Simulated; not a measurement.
# Metal on semiconductor: Si/CaF2/NiSi2

Wanted: barrier heights, local density of states and T(E) for Si/CaF2/NiSi2. The semiconductor is Si diamond(111), undoped, with its far face capped by hydrogen, and the metal is NiSi2 fluorite(111), with CaF2 fluorite(111) between them (whole trilayers). After relaxation the nearest pair at the metal is Si–F at 3.74 Å, at a slant, too long for a bond. The common net has a side of 3.868 Å, which strains the semiconductor by +0.0 %, the layer between by -0.7 % and the metal by +0.7 %, against typed lattice constants near PBE's. The first steps treat the bulk crystals alone.

Calculated with an electronic-structure code; PBE DFT, plane waves, PAW files, in the first sound run; inputs show where later runs differ.

Report form: the programs' logs are mostly left out.

## 1. The structure

It takes space group Fd-3m (No. 227, cubic). Conventional cell: a = 5.470 Å, b = 5.470 Å, c = 5.470 Å, α = 90.00°, β = 90.00°, γ = 90.00°. Nearest to Si lie 4 Si at 2.37 Å.

## 2. Layer spacing of the electrode, 6 atoms, electrode Si diamond(111)

The electrode is held to the junction's net and relaxed along the normal; its spacing is used for the ideal lead layers.

File input.yaml:

```yaml
crystal:
  lattice:
    - [3.868, 0.0, 0.0]
    - [-1.934, 3.3497862618, 0.0]
    - [0.0, 0.0, 9.474102032]
  atoms:
    - { symbol: Si, position: [0.0, 0.0, 0.0] }
    - { symbol: Si, position: [0.0, 0.0, 0.25] }
    - { symbol: Si, position: [0.3333333333, 0.6666666667, 0.3333333333] }
    - { symbol: Si, position: [0.3333333333, 0.6666666667, 0.5833333333] }
    - { symbol: Si, position: [0.6666666667, 0.3333333333, 0.6666666667] }
    - { symbol: Si, position: [0.6666666667, 0.3333333333, 0.9166666667] }
kpoints:
  mp_grid: { grid: [12, 12, 3] }
scf:
  occupations: { method: fermi_dirac, width: 0.1 }
  max_iter: 150
hamiltonian:
  xc: pbe
relax:
  f_tol: 0.01
  max_steps: 40
  cell: { fix: [a, b, angles] }
```

Launch:

```sh
$ dft run input.yaml --threads 8 --pin off --max-ram 24576MiB --backend cpu --events-out ev --progress --plain --runs-dir out
```

Wall time 2.1 s (8 threads of Intel Xeon Platinum 8375C at 2.90GHz (Ice Lake), shared host); peak memory 0.59 GiB; 12 s of CPU time.

Little changed from the start: no atom moved by 0.005 Å and no cell edge by 0.1 %.

Numbers from this step:

```
free energy  : -3814.8612 eV
Fermi energy : 6.322 eV
pressure     : 0.002930 GPa
```

## 3. Layer spacing of the electrode, 9 atoms, electrode NiSi2 fluorite(111)

System of this step: Si2Ni (NiSi2). The structure is trigonal, space group R-3m (No. 166). Conventional cell: a = 3.868 Å, b = 3.868 Å, c = 9.356 Å, α = 90.00°, β = 90.00°, γ = 120.00°. Si has 4 Ni at 2.34 to 2.37 Å nearest. Ni has 8 Si at 2.34 to 2.37 Å nearest. Farther neighbours are not listed.

input.yaml, the sections that differ from step 2:

```yaml
crystal:
  lattice:
    - [3.868, 0.0, 0.0]
    - [-1.934, 3.3497862618, 0.0]
    - [0.0, 0.0, 9.3563225771]
  atoms:
    - { symbol: Si, position: [0.0, 0.0, 0.0] }
    - { symbol: Ni, position: [0.3333333333, 0.6666666667, 0.0833333333] }
    - { symbol: Si, position: [0.6666666667, 0.3333333333, 0.1666666667] }
    - { symbol: Si, position: [0.3333333333, 0.6666666667, 0.3333333333] }
    - { symbol: Ni, position: [0.6666666667, 0.3333333333, 0.4166666667] }
    - { symbol: Si, position: [0.0, 0.0, 0.5] }
    - { symbol: Si, position: [0.6666666667, 0.3333333333, 0.6666666667] }
    - { symbol: Ni, position: [0.0, 0.0, 0.75] }
    - { symbol: Si, position: [0.3333333333, 0.6666666667, 0.8333333333] }
# kpoints, scf, hamiltonian, relax: as in step 2
```

The job ended after 13 s (8 threads; peak memory 0.82 GiB; 85 s of CPU time).

This run has no spin polarisation, although Ni can carry a moment.

Step by step:

```csv
step,energy less that of the first step (eV),largest force component (eV/Å),pressure (GPa),volume (Å³)
1,0.0000,0.0671,-0.19,121.23
2,-0.0061,0.0402,-0.86,121.79
3,-0.0081,0.0082,-1.45,122.30
4,-0.0081,0.0028,-1.46,122.31
5*,-0.0084,0.0028,-1.46,122.31
```

Relaxation steps marked * repeat the geometry before them on a plane-wave basis chosen anew for their cell, so energy and pressure can jump there.

The run keeps the 36 symmetry operations that it works with, so distortions that break them were not tested.

```csv
"conventional cell, symmetrised",before,after,change
a (Å),3.868,3.868,-0.0 %
b (Å),3.868,3.868,-0.0 %
c (Å),9.356,9.440,+0.9 %
volume (Å³/atom),13.47,13.59,+0.9 %
```

This step gave:

- free energy: -21337.2368 eV
- Fermi energy: 12.68 eV
- pressure: -1.461 GPa

The relaxation ends with a largest force component of 0.0028 eV/Å.

## 4. Relaxing the interfaces

System of this step: Si/CaF2/NiSi2. The cell holds 21 atoms: 9 Si, 6 F, 3 Ca, 2 Ni and 1 H. Cell: a = 3.868 Å, b = 3.868 Å, c = 37.197 Å, α = 90.0°, β = 90.0°, γ = 120.0°. Vacuum lies along c.

The bonds at the contact set its dipole, and with it the barrier heights, so the interface is relaxed first in a short slab. The dipole correction removes the field between the unlike outer faces.

File input.yaml:

```yaml
crystal:
  lattice:
    - [3.868, 0.0, 0.0]
    - [-1.934, 3.3497862618, 0.0]
    - [0.0, 0.0, 37.1972788369]
  atoms:
    - { symbol: Si, position: [0.0, 0.0, 0.2150694957] }
    - { symbol: Si, position: [0.33333333, 0.66666667, 0.2362943951] }
    - { symbol: Si, position: [0.33333333, 0.66666667, 0.2999690934] }
    - { symbol: Si, position: [0.66666667, 0.33333333, 0.3211939929] }
    - { symbol: Si, position: [0.66666667, 0.33333333, 0.3848686912] }
    - { symbol: Si, position: [0.0, 0.0, 0.4060935906] }
    - { symbol: F, position: [0.33333333, 0.66666667, 0.4356656463] }
    - { symbol: Ca, position: [0.66666667, 0.33333333, 0.4571544079] }
    - { symbol: F, position: [0.0, 0.0, 0.4786431695] }
    - { symbol: F, position: [0.66666667, 0.33333333, 0.5216206927] }
    - { symbol: Ca, position: [0.0, 0.0, 0.5431094543] }
    - { symbol: F, position: [0.33333333, 0.66666667, 0.5645982159] }
    - { symbol: F, position: [0.0, 0.0, 0.6075757391] }
    - { symbol: Ca, position: [0.33333333, 0.66666667, 0.6290645007] }
    - { symbol: F, position: [0.66666667, 0.33333333, 0.6505532623] }
    - { symbol: Si, position: [0.0, 0.0, 0.680125318] }
    - { symbol: Ni, position: [0.33333333, 0.66666667, 0.7010863552] }
    - { symbol: Si, position: [0.66666667, 0.33333333, 0.7220473925] }
    - { symbol: Si, position: [0.33333333, 0.66666667, 0.7639694671] }
    - { symbol: Ni, position: [0.66666667, 0.33333333, 0.7849305043] }
    - { symbol: H, position: [0.0, 0.0, 0.1747439652] }
kpoints:
  mp_grid: { grid: [8, 8, 1] }
scf:
  occupations: { method: fermi_dirac, width: 0.1 }
  max_iter: 150
hamiltonian:
  xc: pbe
efield:
  axis: 3
  dipole_correction: true
relax:
  f_tol: 0.04
  max_steps: 60
output:
  forces: true
```

The job ended after 92 s (8 threads; peak memory 2 GiB).

This run has no spin polarisation although its electron count is odd.

The steps of the relaxation:

```csv
step,energy less that of the first step (eV),largest force component (eV/Å)
1,0.0000,3.1373
2,-2.0047,1.6293
3,-2.9025,0.5293
4,-3.2838,0.2450
5,-3.5259,0.1622
6,-3.7232,0.1990
7,-3.8896,0.1068
8,-3.9937,0.1158
9,-4.0619,0.0877
10,-4.0997,0.2060
11,-4.1087,0.4391
12,-4.1328,0.0428
13,-4.1329,0.0425
14,-4.1364,0.0225
15,-4.1376,0.0182
```

Forces are held to the 6 operations that the run works with; a distortion that breaks them can't arise in this run.

The atoms that moved most (Å):

```csv
atom,dx,dy,dz,length
Si16,0.000,0.000,2.089,2.089
Si19,0.000,0.000,2.012,2.012
Ni17,0.000,0.000,1.982,1.982
Si18,0.000,0.000,1.918,1.918
Ni20,0.000,0.000,1.797,1.797
Si6,0.000,0.000,-1.741,1.741
Si4,0.000,0.000,-1.620,1.620
Si2,0.000,0.000,-1.606,1.606
```

Numbers from this step:

- free energy: -27734.8215 eV
- Fermi energy: 3.637 eV

The largest force component on a free atom ends at 0.018 eV/Å. At one or more of this run's solves the program warned of density in the dipole ramp over its bound, where dipole, forces and levels can be off.

## 5. T(E) from the semiconductor into the metal, atomic planes in the barrier 6, gap between the electrodes 10.83 Å

This step: PBE DFT, plane waves, PAW files; ballistic transmission by layer matching between semi-infinite leads.

System of this step: Si/CaF2/NiSi2. The cell holds 53 atoms: 37 Si, 4 F, 2 Ca, 9 Ni and 1 H. Its edges and angles: a = 3.868 Å, b = 3.868 Å, c = 95.191 Å, α = 90.0°, β = 90.0°, γ = 120.0°. Regions: left electrode, 20 atoms (20 Si); barrier, 6 atoms (4 F and 2 Ca); right electrode, 26 atoms (17 Si and 9 Ni). Vacuum lies along c.

The semiconductor is one lead and the metal the other. The lead's open channels mark its band edges against the Fermi level.

File input.yaml:

```yaml
crystal:
  lattice:
    - [3.868, 0.0, 0.0]
    - [-1.934, 3.3497862618, 0.0]
    - [0.0, 0.0, 95.190622691]
  atoms:
    - { symbol: Si, position: [0.66666667, 0.33333333, 0.1628311651] }
    - { symbol: Si, position: [0.0, 0.0, 0.1711251386] }
    - { symbol: Si, position: [0.0, 0.0, 0.1960070591] }
    - { symbol: Si, position: [0.33333333, 0.66666667, 0.2043010326] }
    - { symbol: Si, position: [0.33333333, 0.66666667, 0.2291829532] }
    - { symbol: Si, position: [0.66666667, 0.33333333, 0.2374769267] }
    - { symbol: Si, position: [0.66666667, 0.33333333, 0.2623588472] }
    - { symbol: Si, position: [0.0, 0.0, 0.2706528207] }
[... 41 atom lines left out ...]
    - { symbol: Si, position: [0.66666667, 0.33333333, 0.8281463747] }
    - { symbol: Si, position: [0.33333333, 0.66666667, 0.8446509063] }
    - { symbol: Ni, position: [0.66666667, 0.33333333, 0.8529266896] }
    - { symbol: H, position: [0.66666667, 0.33333333, 0.1470733104] }
kpoints:
  mp_grid: { grid: [8, 8, 1] }
scf:
  occupations: { method: fermi_dirac, width: 0.1 }
  max_iter: 150
hamiltonian:
  xc: pbe
efield:
  axis: 3
  dipole_correction: true
output:
  transmission:
    kmesh: [12, 12]
    e_range: [-2.5, 2.5]
    de: 0.05
    leads: [[8, 10], [38, 41]]
  dos: { projected: true, e_range: [-6, 5], de: 0.05 }
  write_potential: true
  write_density: true
  volumetric_format: npy
  elf: true
```

The job ended after 3.2 min (8 threads; peak memory 10 GiB; 24 min of CPU time).

Numbers from this step:

```yaml
free_energy: -82983.2706 eV
fermi_energy: 4.851 eV
level_to_which_the_leads_are_filled: 0 eV from the Fermi level
transmission_at_the_fermi_level_a_spin_zone_mean: 0
channels_of_the_lower_lead: 0
channels_of_the_upper_lead: 1.076
potential_step_in_the_lower_lead: 2.3 meV
potential_step_in_the_upper_lead: 9.7 meV
work_function_upper_face: 4.047 eV
work_function_lower_face: 4.331 eV
dipole_moment: 0.02035 e·Å
dipole_field: 0.002985 V/Å
```

One spin. The transmission, zone mean by energy, zero at the Fermi level:

```csv
energy (eV),"transmission, zone mean"
-2.50,5.4e-6
-2.35,4.6e-6
-2.15,4.2e-6
-2.00,4.1e-6
-1.80,4.5e-6
-1.65,4.5e-6
-1.45,4.3e-6
-1.30,4.1e-6
-1.10,5.1e-6
-0.95,5.2e-6
-0.80,4.2e-6
-0.60,3.1e-6
-0.45,6.4e-7
-0.25,0
-0.10,0
0.00,0
0.10,0
0.25,0
0.45,3.6e-7
0.60,4.1e-7
0.80,4.4e-7
0.95,6.4e-7
1.10,9.3e-7
1.30,2.6e-6
1.45,5.4e-6
1.65,8.6e-6
1.80,8.2e-6
2.00,2.2e-5
2.10,2.9e-4
2.15,1.9e-4
2.20,2.7e-4
2.30,1.9e-4
2.35,8.2e-5
2.50,2.1e-4
```

One spin. The open channels, zone mean by energy, zero at the Fermi level:

```csv
energy (eV),lower lead,upper lead
-2.50,1.59,1.76
-2.35,1.72,1.67
-2.25,1.63,1.76
-2.10,1.59,1.80
-1.95,1.42,1.84
-1.80,1.30,1.84
-1.70,1.30,1.92
-1.55,1.22,1.67
-1.40,0.938,1.51
-1.30,0.854,1.40
-1.15,0.646,1.40
-1.00,0.562,1.02
-0.90,0.354,1.02
-0.75,0.312,0.979
-0.60,0.146,0.854
-0.45,0.146,0.681
-0.35,0.0208,0.701
-0.20,0,0.993
-0.05,0,1.03
0.00,0,1.08
0.05,0,1.16
0.20,0,1.16
0.35,0.0417,1.41
0.45,0.125,1.37
0.60,0.208,1.59
0.75,0.333,1.76
0.90,0.583,1.92
1.00,0.667,2.01
1.15,0.861,2.01
1.30,1.03,1.67
1.40,1.28,1.59
1.55,1.40,1.07
1.70,1.82,0.694
1.80,1.99,0.562
1.95,2.15,0.993
2.10,2.15,2.53
2.25,2.38,2.95
2.35,1.99,2.92
2.50,1.78,2.92
```

Projected DOS an atom over height of the atomic layer and energy from the Fermi level. Layers: H Si Si Si Si Si Si Si Si Si Si Si Si Si Si Si Si Si Si Si Si F Ca F F Ca F Si Ni Si Si Ni Si Si Ni Si Si Ni Si Si Ni Si Si Ni Si Si Ni Si Si Ni Si Si Ni; projections on atoms miss part of the total, and the computed bands can run out at the top of the range; a column is the mean of 4 neighbouring layers, the last of those left over.

Ten even steps from '0' (0.00 states/eV) to '9' (6.44 states/eV), each cell a mean:
```
00000000000000
00000000000000
00000000000000
01111000000000
00000000000000
00000000000000
00000000000000
00000000000000
00000000000000
00000000000000
00000000000001
00000000000002
00000000000005
00000000000009
01111001001004
01111002112112
00000004224220
00000331111110
00000111111110
00000111112110
00000110000000
00000000000000
```
Columns: height of the atomic layer (Å) from 16.1 to 81.2 (not evenly spaced); rows upwards: energy from the Fermi level (eV) from -6 to 5.

Valence density in the ca plane at fractional y = 0.333, with atoms of Si and Ca and F and Ni and H within 0.2 Å of it. It is the smooth field of the valence electrons, not physical close to the nuclei.

Ten steps, logarithmic in the rise over the least value, from '0' (0.01 × 1e0 e/Å³) to '9' (9.12 × 1e0 e/Å³), each cell a mean:
```
00000133211122221000000122333322112233332223
00001467641246642000000123333221111223333333
00002689852379973100001232123211001123213335
00002689862379973100001232122210001123213335
00001477641257752000000123333211001223333334
00000234321123321000000122333321111233333223
00001111111001111111000012233332222333322222
00011111111000112221000001233333333333222222
00011111111100122221000001233333333333221222
00001111111000111111000011233332222333222222
```
Columns run along c (16.0 Å, from fractional 0.48 to 0.65 of the cell), rows up along a (3.9 Å). Atoms in or near the plane, at fractional coordinates: Ca at (0.51, 0.67), F at (0.53, 0.67), Si at (0.58, 0.67), Si at (0.63, 0.67).

ELF in the ca plane at fractional y = 0.333, with atoms of Si and Ca and F and Ni and H within 0.2 Å of it. It is the smooth field of the valence electrons, not physical close to the nuclei.

Ten even steps from '0' (0.00 × 1e-1) to '9' (10.00 × 1e-1), each cell a mean:
```
00000000000000003678754578863111355531113688
00000000000000037999997446763100111110013676
00000000000000269999999423452000000000002443
00000000000000269999999532342000000000002442
00000000000000148999998435763000011100013676
00000000000000013788865578863111245421113688
00000000000000000122212478763223578753223678
00000000000000000000001356643334799975333466
00000000000000000000001246543335799975333455
00000000000000000011112467763223688863223577
```
Columns run along c (16.0 Å, from fractional 0.07 to 0.24 of the cell), rows up along a (3.9 Å). Atoms in or near the plane, at fractional coordinates: Si at (0.16, 0.67), Si at (0.24, 0.67), H at (0.15, 0.67).

Electrostatic potential energy in the ca plane at fractional y = 0.333, with atoms of Si and Ca and F and Ni and H within 0.2 Å of it. With pseudopotentials it is smooth inside the atoms' cores, unlike the true potential.

Values in eV, 6 rows by 16 columns, each cell a mean:
```
  8   5 -10  -1   6   4   7   9   6  -9  -1   6   6  -1  -9   3
  8  -1 -43 -17 -12 -19   8   9   2 -42 -18   7   7 -19 -42  -6
  8   1 -37 -13  -6 -12   8   9   3 -36 -13   7   7 -14 -36  -3
  9   6  -2   3   8   6   6   9   7   0   2   5   5   2  -1   4
  9   9   8   8   8   3   4   9   9   6   1   2   2   2   6   2
  9   8   6   7   8   3   5   9   9   6   2   3   2   3   5   3
```
Columns run along c (16.0 Å, from fractional 0.48 to 0.65 of the cell; values clipped at the 3rd and 97th percentile), rows up along a (3.9 Å). Atoms in or near the plane, at fractional coordinates: Ca at (0.51, 0.67), F at (0.53, 0.67), Si at (0.58, 0.67), Si at (0.63, 0.67).

The semiconductor's channels close between -0.35 and +0.30 eV. In the worse lead the potential repeats within 9.7 meV, which the program lets pass.

## 6. The contact's transmission, atomic planes in the barrier 9, gap between the electrodes 14.02 Å

System of this step: Si/CaF2/NiSi2. The cell holds 56 atoms: 37 Si, 6 F, 3 Ca, 9 Ni and 1 H. Its edges and angles: a = 3.868 Å, b = 3.868 Å, c = 98.387 Å, α = 90.0°, β = 90.0°, γ = 120.0°. Regions: left electrode, 20 atoms (20 Si); barrier, 9 atoms (6 F and 3 Ca); right electrode, 26 atoms (17 Si and 9 Ni). Vacuum lies along c.

A thicker layer between them.

File input.yaml:

```yaml
crystal:
  lattice:
    - [3.868, 0.0, 0.0]
    - [-1.934, 3.3497862618, 0.0]
    - [0.0, 0.0, 98.3871213186]
  atoms:
    - { symbol: Si, position: [0.66666667, 0.33333333, 0.1575409443] }
    - { symbol: Si, position: [0.0, 0.0, 0.165565455] }
    - { symbol: Si, position: [0.0, 0.0, 0.1896389869] }
    - { symbol: Si, position: [0.33333333, 0.66666667, 0.1976634975] }
    - { symbol: Si, position: [0.33333333, 0.66666667, 0.2217370295] }
    - { symbol: Si, position: [0.66666667, 0.33333333, 0.2297615401] }
    - { symbol: Si, position: [0.66666667, 0.33333333, 0.2538350721] }
    - { symbol: Si, position: [0.0, 0.0, 0.2618595827] }
[... 44 atom lines left out ...]
    - { symbol: Si, position: [0.0, 0.0, 0.8337297262] }
    - { symbol: Si, position: [0.66666667, 0.33333333, 0.8496980421] }
    - { symbol: Ni, position: [0.0, 0.0, 0.8577049535] }
    - { symbol: H, position: [0.66666667, 0.33333333, 0.1422950465] }
kpoints:
  mp_grid: { grid: [8, 8, 1] }
scf:
  occupations: { method: fermi_dirac, width: 0.1 }
  max_iter: 150
hamiltonian:
  xc: pbe
efield:
  axis: 3
  dipole_correction: true
output:
  transmission:
    kmesh: [12, 12]
    e_range: [-2.5, 2.5]
    de: 0.05
    leads: [[8, 10], [41, 44]]
  dos: { projected: true, e_range: [-6, 5], de: 0.05 }
  write_potential: true
  write_density: true
  volumetric_format: npy
```

It took 3.5 min on 8 threads; peak memory 11 GiB; 26 min of CPU time.

This step gave:

| Property | Result |
| --- | --- |
| free energy | -86423.0788 eV |
| Fermi energy | 4.915 eV |
| potential step in the lower lead | 2.4 meV |
| dipole moment | 0.02031 e·Å |
| dipole field | 0.002883 V/Å |

One spin. Transmission, zone mean against energy, zero at the Fermi level:

```csv
energy (eV),"transmission, zone mean"
-2.400,1.5e-7
-2.200,1.2e-7
-2.000,1.1e-7
-1.800,1.1e-7
-1.600,9.7e-8
-1.400,9.2e-8
-1.200,9.4e-8
-1.000,9.0e-8
-0.800,9.0e-8
-0.600,7.5e-8
-0.400,4.8e-15
-0.200,0
0.000,0
0.200,0
0.400,7.1e-10
0.600,5.1e-9
0.800,4.2e-9
1.000,7.5e-9
1.200,2.7e-8
1.400,1.3e-7
1.600,2.5e-7
1.800,1.2e-7
2.000,5.6e-7
2.100,1.1e-5
2.200,1.0e-5
2.300,1.0e-5
2.400,5.4e-6
```

One spin. Open channels, zone mean against energy, zero at the Fermi level:

(Unchanged from step 5.)

Projected DOS an atom over height of the atomic layer and energy from the Fermi level. Layers: H Si Si Si Si Si Si Si Si Si Si Si Si Si Si Si Si Si Si Si Si F Ca F F Ca F F Ca F Si Ni Si Si Ni Si Si Ni Si Si Ni Si Si Ni Si Si Ni Si Si Ni Si Si Ni Si Si Ni; projections on atoms miss part of the total, and the computed bands can run out at the top of the range; a column is the mean of 4 neighbouring layers, the last of those left over.

Ten even steps from '_' (0.00 states/eV) to '@' (2.84 states/eV), each cell a mean:
```
____________________________
..........______....__....__
..........______............
::::::::::______............
..........______............
..::::::::______............
..::::::..______....__......
__......________............
________________............
______________..............
__________..______________..
__________________________::
__......______............--
..::::::::____......::....**
::::::::::____....::--::::==
::::::::::____==::::==::--++
..::::..::____==++++@@++++++
..::::::..##++**::::==::::==
::........--**==::::--::::::
__________--++------==----::
__________==%%....::::..::..
__________..==__..........__
```
Columns: height of the atomic layer (Å) from 16.1 to 82.8 (not evenly spaced); rows upwards: energy from the Fermi level (eV) from -6 to 5.

The semiconductor's channels close between -0.35 and +0.30 eV. In the worse lead the potential repeats within 9.7 meV, which the program lets pass.

(Part 1 of 2 ends here.)

[Logs are printed without paths, hosts, clocks, repeated set-up lines and the standing remarks that a program may print on its own settings, such as how far it seeks lower states.]

[Hosts, paths, dates, database ids (printed as entryN), source tags and the programs' standing remarks are cut or masked in the printed files.]
